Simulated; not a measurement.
# Stack of H-SiSi-H chair under honeycomb SnS, shifted by two thirds of the diagonal in a perpendicular field, part 3 of 4

What dipole does a perpendicular field induce in the stack of H-SiSi-H chair under honeycomb SnS, shifted by two thirds of the diagonal, and does the gap follow? A positive field points along +c.

Plane-wave DFT, PBE-D4, built-in PAW (the session's first sound run).

So far, gap along the path (eV): step 3 (single point, field 0, start network) 0.615; step 4 (field 0.05 V/Å) 0.708; step 5 (field -0.05 V/Å) 0.523; step 6 (field 0.1 V/Å) 0.801; step 7 (field 0.2 V/Å) 0.987.

## (8) Single point, field 0.3 V/Å

File input.yaml:

```yaml
crystal:
  lattice:
    - [3.8138320451, 0.0, 0.0]
    - [-1.9069160226, 3.3028754368, 0.0]
    - [0.0, 0.0, 26.0744355413]
  atoms:
    - { symbol: H, position: [0.6666666667, 0.3333333333, 0.3451656695] }
    - { symbol: Si, position: [0.6666666667, 0.3333333333, 0.4027097775] }
    - { symbol: Si, position: [0.3333333333, 0.6666666667, 0.4314451197] }
    - { symbol: H, position: [0.3333333333, 0.6666666667, 0.4889667441] }
    - { symbol: S, position: [0.3333333333, 0.6666666667, 0.6000100839] }
    - { symbol: Sn, position: [0.0, 0.0, 0.6548343305] }
kpoints:
  mp_grid: { grid: [18, 18, 1] }
  band_path:
    path: [[0, 0, 0], [0.5, 0, 0], [0.33333333, 0.33333333, 0], [0, 0, 0]]
    npoints: 16
hamiltonian:
  xc: pbe
  dispersion: d4
scf:
  occupations: { method: fermi_dirac, width: 0.02585 }
  convergence: { dr2_threshold: 1.0e-10 }
efield:
  axis: 3
  dipole_correction: true
  ramp_position: 0.9623
  ramp_width: 0.1167
  amplitude: 0.3
output:
  dos: { projected: true, e_range: [-6, 5] }
  bader: true
  write_potential: true
  write_density: true
  volumetric_format: npy
  elf: true
```

On the command line:

```
> dft run input.yaml --threads 2 --pin off --max-ram 3072MiB --backend cpu --events-out ev --progress --plain --runs-dir out
```

Numbers of over 12 decimals in the logs are rounded to 6 here.

Log:

```text
[...]
Crystal: 6 atoms, lattice volume = 328.450 Å³
Basis set: ecut = 420 eV, 6411 PW (Γ)
Bands: 21, of which v1, the nominal top of the filled ones, is band 15 counted from 1 (14 counted from 0)
Symmetry: 6 space group operations
[...]
k-points: 37 of 324 (time reversal used)
[...]
k-point 36: bands = [... 11 lower, -4.7503, -4.5453, -4.1242, -2.8633, 0.1046, 1.7340, 2.4488, 3.0629, ... 2 higher]
--- Bader charges: 6 sites ---
  site symbol  charge [e]  shift [e]
     0      H     -0.6392     0.0034
     1     Si      0.5986     0.0007
     2     Si      0.6517     0.0082
     3      H     -0.6163     0.0041
     4      S     -0.8350     0.0011
     5     Sn      0.8402     0.0011
  estimated error of the sums over rays = 1.8e-4 e
[key lines of the parts left out:]
SCF converged after 13 iterations
Free energy (F): -8231.104759 eV
Fermi energy:    -0.764528 eV
Dipole field:    D = 0.136864 V/Å  (p = 0.248426 e·Å, saw-weighted, corrected)
```

Wall time 69 s (2 threads of Arm Neoverse V1, shared host); peak memory 0.68 GiB; 2.3 min of CPU time.

The dipole is 0.248 e·Å, 0.162 e·Å from its value without field, and the gap 1.173 eV.

## (9) Response, atoms held

This step: plane-wave DFT, PBE-D4, built-in PAW; response to a field along the normal, atoms held.

The dipoles give the slope, and the difference of two potentials shows where the field is screened.

This step gave:

* equivalent conductor thickness p/(ε₀AE): 7.762 Å
* distance between the outer atoms: 8.074 Å

The dipole of the cell by applied field:

```
applied field (V/Å)  dipole of the cell (e·Å)
             -0.050                    0.0597
              0.000                    0.0867
              0.050                     0.114
              0.100                     0.141
              0.200                     0.195
              0.300                     0.248
```

Local field over the applied field, running mean. From the potentials at -0.05 and 0.05 V/Å; running mean over 2.5 Å. The local field over applied field by z:

z (Å), local field over applied field and a bar:
```
        5      1.000 ##############################
        6      0.996 ##############################
        7      0.964 #############################
        8      0.793 #######################
        9      0.511 ##############
       10      0.200 ####
       11      0.134 ##
       12      0.244 ######
       13      0.504 ##############
       14      0.559 ################
       15      0.341 #########
       16      0.093 #
       17      0.072 
       18      0.302 #######
       19      0.639 ##################
       20      0.900 ###########################
       21      0.982 #############################
       22      0.997 ##############################
```

The induced electron density oscillates, so the rows of the table below give means over windows of 1.59 Å about each position, cut where the curve ends. Its maxima inside the range that stand out by 2 % of the span (Å: e/Å³ per V/Å): 8.8: 0.00324, 10.4: 0.00271, 12.0: -7.3e-5, 14.8: 0.00330, 17.5: -4.1e-4. Its minima: 9.7: 2.0e-4, 11.3: -0.00259, 12.9: -0.00296, 17.1: -7.6e-4, 18.4: -0.00328.

Electrons, planar mean, per unit field. Table of induced electron density by z; means over each step:

```
z (Å)  induced electron density (e/Å³ per V/Å)
 4.85                                   1.4e-6
 6.44                                   7.3e-5
 8.03                                  0.00157
 9.62                                  0.00155
11.21                                  -6.2e-4
12.80                                 -0.00165
14.39                                  0.00186
15.98                                   6.5e-4
17.57                                 -0.00131
19.16                                 -0.00193
20.75                                  -1.9e-4
```

The smaller of the gaps on the path and on the k-mesh, counted as 0 under 0.03 eV. Gap against applied field:

```
applied field (V/Å)  gap (eV)
             -0.050     0.522
              0.000     0.615
              0.050     0.708
              0.100     0.801
              0.200     0.987
              0.300      1.17
```

By hand: between -0.05 and 0.05 V/Å the dipole changes by 0.05407 e·Å, a slope of 0.5407 e·Å²/V. A perfect conductor of thickness t has p = ε₀AEt, so t = 180.95 × 0.5407 / 12.597 = 7.77 Å (e/ε₀ = 180.95 V·Å, A in Å²).

The induced dipole is that of a conductor 7.76 Å thick.

## (10) Field on, atoms free, field 0.1 V/Å

This step: plane-wave DFT, PBE-D4, built-in PAW.

Now the atoms may follow the field. A weak field makes forces of meV/Å to tens of meV/Å, so the force tolerance is set well below the usual one.

input.yaml, the sections that differ from step 8:

```yaml
kpoints:
  mp_grid: { grid: [12, 12, 1] }
efield:
  axis: 3
  dipole_correction: true
  ramp_position: 0.9651
  ramp_width: 0.1112
  amplitude: 0.1
relax:
  f_tol: 0.001
  max_steps: 60
output:
  write_potential: true
  write_density: true
  volumetric_format: npy
# crystal, hamiltonian, scf: as in step 8
```

Log:

```text
[...]
Crystal: 6 atoms, lattice volume = 328.450 Å³
Basis set: ecut = 420 eV, 6411 PW (Γ), exchange–correlation on 54×54×360 points (8 copies of the dense FFT grid, shifted against one another)
Bands: 21, of which v1, the nominal top of the filled ones, is band 15 counted from 1 (14 counted from 0)
Symmetry: 6 space group operations
[...]
k-points: 19 of 144 (time reversal used)
[...]
SCF iter   1: F=—  HF=-8232.293552 eV  |F-HF|=—  |Δ(HF+E_count)|=         —  Δρ=3.20e-2  dr2=4.59e0  ethr=3.10e-3  p=0.068 e·Å  D=3.76e-2 V/Å  ΔV_dip=-0.98 eV  dr2_dipole=1.58e-1  V_vac-E_F(+/−)=6.42/5.15 eV  ⟨swp⟩=8.9  Hψ=2640  notcnv=0
[...]
SCF iter  14: F=-8231.065682 eV  HF=-8231.065682 eV  |F-HF|=2.36e-11  |Δ(HF+E_count)|=  2.00e-10  Δρ=3.67e-8  dr2=9.32e-12  ethr=1.00e-12  p=0.141 e·Å  D=7.75e-2 V/Å  ΔV_dip=-2.02 eV  dr2_dipole=7.01e-13  V_vac-E_F(+/−)=4.15/3.92 eV  ⟨swp⟩=6.9  Hψ=1888  notcnv=0
SCF 1 converged in 14 iterations: F = -8231.065682 eV  dr2 = 9.32e-12
[...]
relax step   1: F+E_penalty+E_count = -8231.06568239 eV  Δ(F+E_penalty+E_count) = +0.000e0 eV  max|allowed force component| = 1.623e-2 eV/Å  Δτ_max = 0.0000 Å  (14 SCF iters, accepted)
[...]
SCF iter   8: F=-8231.065669 eV  HF=-8231.065669 eV  |F-HF|=2.55e-11  |Δ(HF+E_count)|=  4.91e-11  Δρ=1.57e-7  dr2=4.75e-11  ethr=1.00e-12  p=0.142 e·Å  D=7.80e-2 V/Å  ΔV_dip=-2.03 eV  dr2_dipole=4.68e-13  V_vac-E_F(+/−)=4.14/3.92 eV  ⟨swp⟩=7.0  Hψ=2019  notcnv=0
SCF 2 converged in 8 iterations: F = -8231.065669 eV  dr2 = 4.75e-11
relax step   2: F+E_penalty+E_count = -8231.06566895 eV  Δ(F+E_penalty+E_count) = +1.344e-5 eV  max|allowed force component| = 2.453e-2 eV/Å  Δτ_max = 0.0055 Å  (8 SCF iters, rejected (line search))
SCF iter   1: F=—  HF=-8231.065732 eV  |F-HF|=—  |Δ(HF+E_count)|=         —  Δρ=6.44e-5  dr2=3.32e-5  ethr=9.22e-7  p=0.142 e·Å  D=7.80e-2 V/Å  ΔV_dip=-2.03 eV  dr2_dipole=2.17e-6  V_vac-E_F(+/−)=4.14/3.92 eV  ⟨swp⟩=2.2  Hψ=972  notcnv=0  defer=24
[...]
SCF iter   8: F=-8231.065703 eV  HF=-8231.065703 eV  |F-HF|=3.64e-12  |Δ(HF+E_count)|=  7.09e-11  Δρ=6.41e-8  dr2=9.50e-12  ethr=1.00e-12  p=0.141 e·Å  D=7.78e-2 V/Å  ΔV_dip=-2.03 eV  dr2_dipole=3.00e-13  V_vac-E_F(+/−)=4.14/3.92 eV  ⟨swp⟩=6.9  Hψ=1851  notcnv=0
SCF 3 converged in 8 iterations: F = -8231.065703 eV  dr2 = 9.50e-12
relax step   3: F+E_penalty+E_count = -8231.06570261 eV  Δ(F+E_penalty+E_count) = -2.022e-5 eV  max|allowed force component| = 1.576e-3 eV/Å  Δτ_max = 0.0027 Å  (8 SCF iters, accepted)
SCF iter   1: F=—  HF=-8231.065733 eV  |F-HF|=—  |Δ(HF+E_count)|=         —  Δρ=6.14e-6  dr2=8.71e-8  ethr=6.85e-9  p=0.141 e·Å  D=7.78e-2 V/Å  ΔV_dip=-2.03 eV  dr2_dipole=2.66e-10  V_vac-E_F(+/−)=4.14/3.92 eV  ⟨swp⟩=2.0  Hψ=881  notcnv=0  defer=23
[...]
SCF iter   6: F=-8231.065703 eV  HF=-8231.065703 eV  |F-HF|=2.18e-11  |Δ(HF+E_count)|=  1.35e-10  Δρ=1.41e-7  dr2=3.78e-11  ethr=1.00e-12  p=0.141 e·Å  D=7.78e-2 V/Å  ΔV_dip=-2.03 eV  dr2_dipole=1.49e-12  V_vac-E_F(+/−)=4.14/3.92 eV  ⟨swp⟩=5.8  Hψ=1998  notcnv=0
SCF 4 converged in 6 iterations: F = -8231.065703 eV  dr2 = 3.78e-11
relax step   4: F+E_penalty+E_count = -8231.06570271 eV  Δ(F+E_penalty+E_count) = -9.929e-8 eV  max|allowed force component| = 1.034e-4 eV/Å  Δτ_max = 0.0001 Å  (6 SCF iters, accepted)
[...]
the band table was solved once a step of the walk had ended and its energy, with any forces and stress, was formed, with the checks that follow a solve (2863 applications of the Hamiltonian). They found nothing against the state; the energy, forces and stress were not computed again (output.eigenvalues in the input reference)
[...]
SCF converged after 6 iterations
Free energy (F): -8231.065703 eV
[...]
Internal energy: -8231.065703 eV  (E = F + TS)
E sigma→0 (E₀):  -8231.065703 eV
Fermi energy:    -0.789957 eV
Dipole field:    D = 0.077758 V/Å  (p = 0.141141 e·Å, saw-weighted, corrected)
Work function:   not extracted (applied field tilts the vacuum); planar V_es + V_field profile in the machine report
[...]
--- Forces (eV/Å), atoms counted from 1 ---
  atom   1  H     -0.00000000     0.00000000    -0.00010290
  atom   2  Si     0.00000000    -0.00000000     0.00009387
  atom   3  Si     0.00000000     0.00000000     0.00006621
  atom   4  H      0.00000000    -0.00000000    -0.00003764
  atom   5  S     -0.00000000     0.00000000     0.00006285
  atom   6  Sn    -0.00000000     0.00000000    -0.00007914
  max |Σ_I F_I| component: 3.25e-6 eV/Å
--- Band table (eV; the first three rows and the last of 19) ---
  k-point 0: bands = [... 11 lower, -3.3280, -2.7496, -1.1733, -1.1733, -0.1601, 1.3045, 2.4923, 2.4923, ... 2 higher]
  k-point 1: bands = [... 11 lower, -3.4098, -2.7039, -1.8085, -1.3363, 0.1550, 1.6925, 2.1532, 2.5582, ... 2 higher]
  k-point 2: bands = [... 11 lower, -3.6187, -2.9562, -2.6271, -1.7022, 0.5141, 1.6726, 1.7291, 2.6833, ... 2 higher]
  k-point 18: bands = [... 11 lower, -4.7253, -4.3518, -4.1344, -3.0886, -0.1218, 1.5073, 2.5731, 2.8577, ... 2 higher]
--- Relaxed structure (4 steps of the walk, 3 accepted, 0 SCFs on fresh bases) ---
  F+E_penalty+E_count = -8231.06570271 eV   max|allowed force component| = 1.034e-4 eV/Å
  atoms:
    - { symbol: H, position: [0.666667, 0.333333, 0.345182] }
    - { symbol: Si, position: [0.666667, 0.333333, 0.402752] }
    - { symbol: Si, position: [0.333333, 0.666667, 0.431487] }
    - { symbol: H, position: [0.333333, 0.666667, 0.488991] }
    - { symbol: S, position: [0.333333, 0.666667, 0.599914] }
[...]
```

Wall time 24 s (2 threads); peak memory 0.56 GiB.

No atom moved by 0.005 Å in the relaxation.

This step gave:

```
dipole along the normal : 0.1411 e·Å
```

The relaxation took 4 steps and lowered the energy by 2.0e-5 eV; the largest force on the free atoms ends at 1.0e-4 eV/Å.

The dipole is 0.141 e·Å, 0.0544 e·Å from its value without field, and the gap on the mesh 0.798 eV.

## (11) Relaxing in the field, field -0.1 V/Å

The opposite sign, again from the field-free geometry; the difference of the two cancels what relaxes without a field.

input.yaml, as its differences from that of step 10:

```diff
@@ -25,3 +25,3 @@
   ramp_width: 0.1112
-  amplitude: 0.1
+  amplitude: -0.1
 relax:
```

Log:

```text
[...]
Crystal: 6 atoms, lattice volume = 328.450 Å³
Basis set: ecut = 420 eV, 6411 PW (Γ), exchange–correlation on 54×54×360 points (8 copies of the dense FFT grid, shifted against one another)
Bands: 21, of which v1, the nominal top of the filled ones, is band 15 counted from 1 (14 counted from 0)
Symmetry: 6 space group operations
[...]
F+E_penalty+E_count = -8231.04836391 eV   max|allowed force component| = 8.723e-5 eV/Å
  atoms:
    - { symbol: H, position: [0.666667, 0.333333, 0.345155] }
    - { symbol: Si, position: [0.666667, 0.333333, 0.402673] }
    - { symbol: Si, position: [0.333333, 0.666667, 0.431404] }
    - { symbol: H, position: [0.333333, 0.666667, 0.488945] }
    - { symbol: S, position: [0.333333, 0.666667, 0.600099] }
[...]
[key lines of the parts left out:]
SCF converged after 6 iterations
Free energy (F): -8231.048364 eV
Fermi energy:    -0.824235 eV
Dipole field:    D = 0.017724 V/Å  (p = 0.032171 e·Å, saw-weighted, corrected)
```

The job ended after 25 s (2 threads; peak memory 0.56 GiB; 49 s of CPU time).

Hardly anything moved in the relaxation; the energy changed by under 0.2 meV an atom.

This step gave:

| Quantity | Value |
| --- | --- |
| dipole along the normal | 0.03217 e·Å |

The relaxation took 4 steps and lowered the energy by 2.0e-5 eV; the largest force on the free atoms ends at 8.7e-5 eV/Å.

The dipole is 0.0322 e·Å, -0.0545 e·Å from its value without field, and the gap on the mesh 0.433 eV.

## (12) Response, atoms relaxed

This step: plane-wave DFT, PBE-D4, built-in PAW; response to a field along the normal, atoms relaxed.

The same analysis on the two relaxed runs holds the ionic part too; their mesh is coarser, so small differences from the held value can come from that.

Numbers from this step:

```yaml
equivalent_conductor_thickness_p_eps_0ae: 7.827 Å
distance_between_the_outer_atoms: 8.075 Å
```

Table of dipole of the cell by applied field:

```
applied field (V/Å)  dipole of the cell (e·Å)
            -0.1000                    0.0322
             0.1000                     0.141
```

Local field over the applied field, running mean. From the potentials at -0.1 and 0.1 V/Å; running mean over 2.5 Å. Table of local field over applied field by z:

z (Å), local field over applied field and a bar:
```
      4.5       1.00 ##############################
      5.0       1.00 ##############################
      5.5       1.00 ##############################
      6.0       1.00 ##############################
      6.5       0.99 ##############################
      7.0       0.97 #############################
      7.5       0.91 ###########################
      8.0       0.80 ########################
      8.5       0.70 ####################
      9.0       0.56 ################
      9.5       0.36 ##########
     10.0       0.15 ###
     10.5       0.07 
     11.0       0.06 
     11.5       0.09 #
     12.0       0.22 #####
     12.5       0.42 ###########
     13.0       0.55 ################
     13.5       0.52 ###############
     14.0       0.49 ##############
     14.5       0.50 ##############
     15.0       0.43 ############
     15.5       0.25 ######
     16.0       0.15 ###
     16.5       0.14 ##
     17.0       0.06 
     17.5       0.06 
     18.0       0.25 ######
     18.5       0.47 #############
     19.0       0.62 ##################
     19.5       0.78 #######################
     20.0       0.89 ###########################
     20.5       0.95 #############################
     21.0       0.98 #############################
     21.5       0.99 ##############################
     22.0       1.00 ##############################
```

The induced electron density oscillates, so the rows of the table below give means over windows of 1 Å about each position, cut where the curve ends. Its maxima inside the range that stand out by 2 % of the span (Å: e/Å³ per V/Å): 8.7: 0.00240, 12.0: 0.00113, 14.9: 0.0116, 16.8: 0.00555. Its minima: 9.7: -0.00114, 13.0: -0.00167, 16.2: -0.00468, 17.4: -0.0114.

Electrons, planar mean, per unit field. Table of induced electron density by z; means over each step:

```
z (Å)  induced electron density (e/Å³ per V/Å)
    5                                   1.5e-6
    6                                   1.8e-5
    7                                   1.9e-4
    8                                  0.00127
    9                                  0.00139
   10                                  -4.0e-4
   11                                  -1.2e-5
   12                                   4.3e-4
   13                                 -0.00138
   14                                  0.00215
   15                                  0.00814
   16                                  -8.0e-4
   17                                 -0.00225
   18                                 -0.00550
   19                                 -0.00254
   20                                  -6.1e-4
   21                                  -1.0e-4
   22                                  -2.1e-5
```

The induced dipole is that of a conductor 7.83 Å thick.

[end of part 3 of 4]

[Logs are printed without paths, hosts, clocks, repeated set-up lines and the standing remarks that a program may print on its own settings, such as how far it seeks lower states.]

[Hosts, paths, dates, database ids (printed as entryN), source tags and the programs' standing remarks are cut or masked in the printed files.]

[Maps of the electrostatic potential energy from the program leave out the sawtooth potential of an applied field or a dipole correction, so their vacuum need not be flat; planar profiles and work functions include it.]
